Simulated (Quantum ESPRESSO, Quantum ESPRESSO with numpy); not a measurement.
# Calculated records

**Carriers in Na3SF (invented, antiperovskite type)**

The structure is cubic, space group Pm-3m (No. 221). The conventional cell has a = 5.143 Å, b = 5.143 Å, c = 5.143 Å, α = 90.00°, β = 90.00°, γ = 90.00°. Nearest to F lie 12 Na at 3.64 Å. Nearest to S lie 6 Na at 2.57 Å. Na has 2 S at 2.57 Å nearest. Farther neighbours and most contacts between anions are not listed.

```
CELL_PARAMETERS angstrom
5.14350 0.00000 0.00000
0.00000 5.14350 0.00000
0.00000 0.00000 5.14350
ATOMIC_POSITIONS crystal
F 0.00000 0.00000 0.00000
S 0.50000 0.50000 0.50000
Na 0.50000 0.50000 0.00000
Na 0.50000 0.00000 0.50000
Na 0.00000 0.50000 0.50000
```

```yaml
method: DFT PBEsol, scalar-relativistic, plane waves, GBRV ultrasoft pseudopotentials
program: Quantum ESPRESSO 7.5 and Quantum ESPRESSO with numpy post-processing
settings_of_one_run: cutoff 45 Ry, 4×4×4 k-mesh, fixed occupations, SCF threshold 1.00e-11 Ry
cost: 6 runs, 3.8 min in all on 4 MPI ranks of Arm Neoverse V2, shared host (the runs of this entry)
notes: The structure was built from a prototype and need not be the compound’s stable phase. Semilocal functionals usually give gaps that are too small, and light masses that are too light along with them. The structure was built on a prototype and is not known to exist; its stability against other structures was not tested. A zone-centre mode is imaginary: this structure is unstable and would distort. Without spin–orbit coupling the valence top is threefold; the coupling would split off one band and change the heavy-hole masses.
gap: 2.637 eV, direct
valence_band_maximum: Γ
conduction_band_minimum: Γ
electron_masses_m: 0.443, 0.443, 0.443
hole_masses_along_100_from_the_top_branch_down_m: 5.48, 5.48, 0.844
hole_masses_along_111_from_the_top_branch_down_m: 6.98, 6.98, 0.791
seebeck_coefficient_at_300_k_n_type_1e19_cm_minus3_x_y_z: -198, -198, -198 µV/K
seebeck_coefficient_at_300_k_p_type_1e19_cm_minus3_x_y_z: 644, 644, 644 µV/K
```

Na3SF (invented, antiperovskite type) has a direct gap of 2.64 eV at this level, from Γ to Γ, with conductivity masses of 0.44 mₑ (from the curvature) for electrons and 7.7 mₑ (thermal average) for holes. The conduction valley is nearly isotropic.

[Launcher and loader lines and one remark on files are left out of these logs.]

[Logs are printed without paths, hosts, clocks, repeated set-up lines and the standing remarks that a program may print on its own settings, such as how far it seeks lower states.]

[Hosts, paths, dates, database ids (printed as entryN), source tags and the programs' standing remarks are cut or masked in the printed files.]
